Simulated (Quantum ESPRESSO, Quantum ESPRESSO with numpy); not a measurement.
# Band extrema and thermoelectric coefficients of Cd2TeS (invented, CuAu-ordered zincblende type), part 2 of 2

How do electrons and holes move in Cd2TeS (invented, CuAu-ordered zincblende type)? Find the band edges, their curvature and the transport coefficients against doping.

Quantum ESPRESSO 7.5; DFT PBEsol, scalar-relativistic, plane waves, PseudoDojo norm-conserving pseudopotentials.

So far, gap on the ground-state mesh (eV): step 2 (a first look on a coarse mesh) 0.772; step 3 (relaxation) 0.430; step 4 (ground state) 0.430.

## Step 8: Boltzmann transport at constant relaxation time

Boltzmann transport with one relaxation time: doping only moves the chemical potential, and τ drops out of the Seebeck and Hall coefficients.

This step: DFT PBEsol, scalar-relativistic, plane waves, PseudoDojo norm-conserving pseudopotentials (Quantum ESPRESSO with numpy post-processing).

Numbers from this step:

| Property | Result |
| --- | --- |
| hole density-of-states mass at 300 K | 1.45 m_e, all valleys |
| electron density-of-states mass at 300 K | 0.0824 m_e, all valleys; rough where light |
| gap used | 0.4301 eV |

Rigid bands, constant relaxation time; rows that the mesh does not resolve are left out; y agrees with x. Transport, by row, the first 40 of 41 rows:

```
T (K)  doping (cm^-3, + holes)  mu - E_VBM (eV)  S x (uV/K)  S z (uV/K)  sigma/tau x (1/(Ω m s))  sigma/tau z (1/(Ω m s))  kappa_e/tau x (W/(m K s))  kappa_e/tau z (W/(m K s))  S² sigma/tau x (W/(m K² s))  S² sigma/tau z (W/(m K² s))  R_H, B along z (cm³/C)  Lorenz number (1e-8 V²/K²)  conductivity mass (m_e)  minority/majority carriers  mean S with tau ~ 1/DOS (uV/K)
  300                 -1.00e21             1.72       -18.5       -15.4                  5.83e19                  6.57e19                    4.30e14                    4.77e14                      2.00e10                      1.55e10                -0.00542                        2.44                    0.464                    5.60e-31                             5.2
  300                 -3.00e20            1.294       -14.8       -16.2                  2.48e19                  2.85e19                    1.82e14                    2.04e14                       5.46e9                       7.45e9                 -0.0198                        2.42                    0.325                    2.70e-23                             1.8
  300                 -1.00e20           0.9861       -19.8       -23.4                  1.24e19                  1.34e19                    9.01e13                    9.76e13                       4.90e9                       7.34e9                 -0.0618                        2.42                    0.221                    1.20e-17                            -0.3
  300                 -3.00e19           0.7487       -31.3       -31.1                  5.60e18                  5.77e18                    3.99e13                    4.17e13                       5.49e9                       5.60e9                  -0.209                        2.39                    0.149                    3.90e-13                            -1.7
  300                  1.00e17           0.1573       745.5       724.8                  5.57e15                  3.39e15                    3.67e10                    2.54e10                       3.10e9                       1.78e9                    40.8                        2.26                    0.582                     1.60e-4                           546.3
  300                  1.00e18           0.0976       548.9       529.4                  5.57e16                  3.38e16                    3.15e11                    2.02e11                      1.68e10                       9.49e9                     4.1                        1.91                    0.582                     1.50e-6                           484.4
  300                  3.00e18           0.0687       454.4       435.4                  1.68e17                  1.01e17                    9.48e11                    6.07e11                      3.46e10                      1.92e10                    1.36                        1.91                    0.581                     1.70e-7                           391.5
  300                  1.00e19           0.0361       351.4       333.7                  5.62e17                  3.36e17                    3.19e12                    2.03e12                      6.94e10                      3.74e10                   0.397                        1.92                    0.579                     1.40e-8                           289.3
  300                  3.00e19           0.0034         259         245                  1.71e18                  9.92e17                    9.83e12                    6.15e12                      1.15e11                      5.95e10                   0.123                        1.95                    0.574                     1.30e-9                             199
  300                  1.00e20          -0.0415       164.4         160                  5.80e18                  3.16e18                    3.47e13                    2.06e13                      1.57e11                      8.10e10                  0.0308                        2.03                    0.573                    7.10e-11                           110.3
  300                  3.00e20          -0.1014        96.5       101.7                  1.64e19                  8.90e18                    1.10e14                    6.09e13                      1.53e11                      9.20e10                 0.00768                        2.25                    0.608                    2.30e-12                            47.5
  300                  1.00e21          -0.2028        65.9        57.9                  4.54e19                  2.62e19                    3.58e14                    1.77e14                      1.97e11                      8.79e10                 0.00135                        2.54                    0.722                    1.40e-14                            10.4
  600                 -3.00e20            1.287       -28.9       -30.4                  2.47e19                  2.81e19                    3.63e14                    4.11e14                      2.06e10                      2.60e10                   -0.02                        2.45                    0.328                    7.20e-12                             3.2
  600                 -1.00e20           0.9763       -39.3       -42.4                  1.22e19                  1.32e19                    1.76e14                    1.91e14                      1.89e10                      2.37e10                 -0.0628                        2.41                    0.225                     8.80e-9                            -0.2
  600                 -3.00e19           0.7355       -65.6       -67.2                  5.38e18                  5.58e18                    7.34e13                    7.72e13                      2.32e10                      2.52e10                  -0.214                        2.28                    0.155                     3.10e-6                           -14.7
  600                 -1.00e19            0.587      -110.3      -111.1                  2.26e18                  2.33e18                    2.85e13                    2.96e13                      2.75e10                      2.88e10                  -0.644                        2.11                    0.123                     1.60e-4                           -50.9
  600                 -3.00e18            0.479      -184.5      -185.7                  7.77e17                  7.97e17                    9.57e12                    9.59e12                      2.64e10                      2.75e10                   -2.13                        2.04                    0.108                      0.0044                          -114.5
  600                 -1.00e18           0.4091      -255.2      -260.9                  2.86e17                  2.92e17                    5.39e12                    4.47e12                      1.86e10                      1.99e10                   -5.99                        2.94                        -                       0.049                          -193.4
  600                 -1.00e17           0.3382      -237.4      -295.5                  9.34e16                  9.07e16                    8.67e12                    5.38e12                       5.27e9                       7.92e9                   -16.6                        13.6                        -                        0.67                            -299
  600                  1.00e17            0.317        -145      -249.7                  7.20e16                  6.62e16                    1.09e13                    6.82e12                       1.51e9                       4.13e9                   -18.6                        22.6                        -                        0.67                          -333.3
  600                  1.00e18           0.2523       385.7       233.8                  7.25e16                  4.78e16                    1.11e13                    9.15e12                      1.08e10                       2.61e9                   -4.05                        27.1                        -                       0.056                          -414.5
  600                  3.00e18           0.1979       517.7       475.8                  1.65e17                  9.42e16                    6.60e12                    5.46e12                      4.43e10                      2.13e10                   0.449                        7.32                    0.601                      0.0069                          -255.9
  600                  1.00e19           0.1351       451.7       438.7                  5.30e17                  2.93e17                    8.21e12                    4.77e12                      1.08e11                      5.64e10                   0.252                        2.61                    0.625                     6.20e-4                           185.9
  600                  3.00e19           0.0761       362.1       352.3                  1.58e18                  8.69e17                    2.10e13                    1.05e13                      2.07e11                      1.08e11                  0.0856                        2.17                     0.63                     6.60e-5                           257.4
  600                  1.00e20           0.0063       264.6         256                  5.20e18                  2.83e18                    6.91e13                    3.29e13                      3.64e11                      1.85e11                  0.0238                        2.16                    0.639                     5.20e-6                           182.3
  600                  3.00e20          -0.0694       186.4       176.6                  1.50e19                  8.06e18                    2.08e14                    9.32e13                      5.20e11                      2.51e11                 0.00652                        2.23                    0.668                     4.00e-7                           104.9
  600                  1.00e21          -0.1793       126.8       103.9                  4.50e19                  2.32e19                    6.26e14                    2.62e14                      7.23e11                      2.50e11                 0.00112                        2.23                    0.747                     1.40e-8                            45.8
  900                 -1.00e20           0.9601         -60         -64                  1.19e19                  1.29e19                    2.54e14                    2.77e14                      4.29e10                      5.29e10                 -0.0641                        2.37                     0.23                     1.30e-5                            -2.4
  900                 -3.00e19           0.7132       -97.5      -100.4                  5.09e18                  5.31e18                    1.01e14                    1.07e14                      4.84e10                      5.36e10                  -0.219                        2.22                    0.164                       0.001                           -31.2
  900                 -1.00e19           0.5575      -149.3      -153.7                  2.12e18                  2.18e18                    4.81e13                    4.51e13                      4.72e10                      5.16e10                   -0.64                        2.45                    0.135                       0.023                           -88.1
  900                 -3.00e18           0.4522      -176.8      -200.6                  9.19e17                  9.25e17                    4.95e13                    3.32e13                      2.87e10                      3.72e10                   -1.54                        5.32                        -                        0.23                          -161.3
  900                 -1.00e18           0.4111      -149.4      -201.6                  6.52e17                  6.34e17                    6.32e13                    3.81e13                      1.46e10                      2.58e10                   -2.06                        9.43                        -                         0.6                          -194.8
  900                 -1.00e17           0.3921        -117      -190.5                  5.66e17                  5.35e17                    7.16e13                    4.24e13                       7.74e9                      1.94e10                   -2.24                        12.4                        -                        0.95                          -211.1
  900                  1.00e17           0.3879      -107.7      -186.6                  5.50e17                  5.16e17                    7.36e13                    4.35e13                       6.38e9                      1.80e10                   -2.26                        13.1                        -                        0.95                          -214.7
  900                  1.00e18           0.3698         -57      -161.8                  4.93e17                  4.44e17                    8.18e13                    4.88e13                       1.60e9                      1.16e10                    -2.3                        16.5                        -                        0.61                          -230.5
  900                  3.00e18           0.3349        84.1       -69.7                  4.41e17                  3.54e17                    9.27e13                    5.96e13                       3.12e9                       1.72e9                   -1.89                          22                        -                        0.26                          -260.4
  900                  1.00e19           0.2611       369.1         243                  6.00e17                  3.61e17                    7.59e13                    6.04e13                      8.18e10                      2.13e10                  -0.317                        15.1                        -                       0.041                          -299.4
  900                  3.00e19           0.1773       412.6       371.5                  1.48e18                  7.76e17                    5.36e13                    3.70e13                      2.51e11                      1.07e11                  0.0326                         4.3                    0.684                      0.0049                          -176.8
  900                  1.00e20           0.0796       332.7       309.5                  4.74e18                  2.42e18                    9.49e13                    4.32e13                      5.25e11                      2.32e11                  0.0166                        2.17                     0.71                     4.20e-4                           119.2
  900                  3.00e20          -0.0179       248.7       225.5                  1.38e19                  6.93e18                    2.55e14                    1.03e14                      8.56e11                      3.53e11                 0.00492                        1.97                    0.733                     4.00e-5                           141.9
```

Mean of the diagonal. Seebeck coefficient against p-type doping:

```
p-type doping (cm^-3)  300 K (μV/K)  600 K (μV/K)  900 K (μV/K)
               1.0e17           739          -180          -134
               1.0e18           542           335         -91.9
               3.0e18           448           504          32.8
               1.0e19           346           447           327
               3.0e19           254           359           399
               1.0e20           163           262           325
               3.0e20          98.2           183           241
               1.0e21          63.2           119           158
```

The density of states has structure finer than the step of the table below, so its rows give means over 0.1 eV, whole bins alone (the curve runs from -1.5 to 1.92 eV). Peaks (eV: height): -1.10: 3.32, -0.98: 3.14, -0.84: 2.51, -0.30: 2.83.

The density of states by energy, zero at the valence-band maximum; means over each step:

```
energy (eV)  density of states (states/eV/cell)
       -1.4                                2.80
       -1.3                                2.70
       -1.2                                2.71
       -1.1                                3.00
       -1.0                                2.81
       -0.9                                2.54
       -0.8                                2.11
       -0.7                                1.95
       -0.6                                2.16
       -0.5                                2.62
       -0.4                                2.52
       -0.3                                2.42
       -0.2                                1.08
       -0.1                               0.505
        0.0                              0.1000
        0.1                                   0
        0.2                                   0
        0.3                                   0
        0.4                              4.5e-4
        0.5                             0.00540
        0.6                              0.0104
        0.7                              0.0187
        0.8                              0.0255
        0.9                              0.0389
        1.0                              0.0502
        1.1                              0.0676
        1.2                              0.0878
        1.3                               0.106
        1.4                               0.130
        1.5                               0.160
        1.6                               0.231
        1.7                               0.336
        1.8                               0.453
```

The hot, lightly doped rows show conduction by both carriers. Its onset is set by the gap, which a semilocal level does not get right.

Settings: bands on 14×14×10 points, 1380 star functions (5 a point), sums on 81×81×60; no shift of the gap.

The thermal density-of-states mass of electrons, 0.082 mₑ, differs from 0.062 mₑ from the curvature and the valley count: the sum on the mesh is rough for so light a band.

## Step 9: Results

| Property | Result |
| --- | --- |
| gap | 0.430 eV, direct |
| valence-band maximum | Γ |
| conduction-band minimum | Γ |
| electron masses (mₑ) | 0.0585, 0.0585, 0.0697 |
| hole masses along [100], from the top branch down (mₑ) | 4.63, 0.0531 |
| hole masses along [001], from the top branch down (mₑ) | 0.757, 0.757 |
| Seebeck coefficient at 300 K, p-type 1e19 cm⁻³ (x, y, z) | 351, 351, 334 µV/K |

Cd2TeS (invented, CuAu-ordered zincblende type) has a direct gap of 0.43 eV at this level, from Γ to Γ, with conductivity masses of 0.062 mₑ (from the curvature) for electrons and 0.58 mₑ (thermal average) for holes. It turns non-parabolic quickly (2 per eV), so the mass rises with filling. The valence top is 2-fold degenerate, so holes have several branches whose masses depend on direction. At 1e20 cm⁻³ and 300 K the power factor over τ is larger for holes, by a factor of 23; equal relaxation times are assumed, which favours heavy bands. At low doping and high temperature, carriers excited across this gap cut the Seebeck coefficient and raise the Lorenz number. Between 1e17 and 1e18 cm⁻³ the Seebeck coefficient of holes falls by 196 µV/K, the (k/e) ln 10 = 198 µV/K a decade of a non-degenerate gas. Semilocal functionals usually give gaps that are too small, and light masses that are too light along with them. Spin–orbit coupling is left out, which can shift and split bands of the heavier elements. The structure was built on a prototype and is not known to exist; its stability against other structures was not tested.

Wall times in the study that this comes from, which may hold more runs than are used here (Quantum ESPRESSO's pw.x, PBEsol, Cd2TeS, 4 atoms, cutoff 102 Ry), all on 4 MPI ranks of Arm Neoverse V2, shared host:

| run | k-mesh | dense mesh | runs | wall time |
| --- | --- | --- | --- | --- |
| SCF | 4×4×4 | – | 1 | 32 s |
| cell relaxation | 6×6×4 | – | 1 | 14 min |
| SCF | 6×6×4 | – | 1 | 73 s |
| states at fixed density | 14×14×10 | 14×14×10 | 1 | 4.3 min |
| bands at fixed density | – | – | 2 | 88 s to 3 min each |

Each time is that of one step. Some steps read the files of earlier runs, which need not all be listed here.

[Launcher and loader lines and one remark on files are left out of these logs.]

[Logs are printed without paths, hosts, clocks, repeated set-up lines and the standing remarks that a program may print on its own settings, such as how far it seeks lower states.]

[Hosts, paths, dates, database ids (printed as entryN), source tags and the programs' standing remarks are cut or masked in the printed files.]
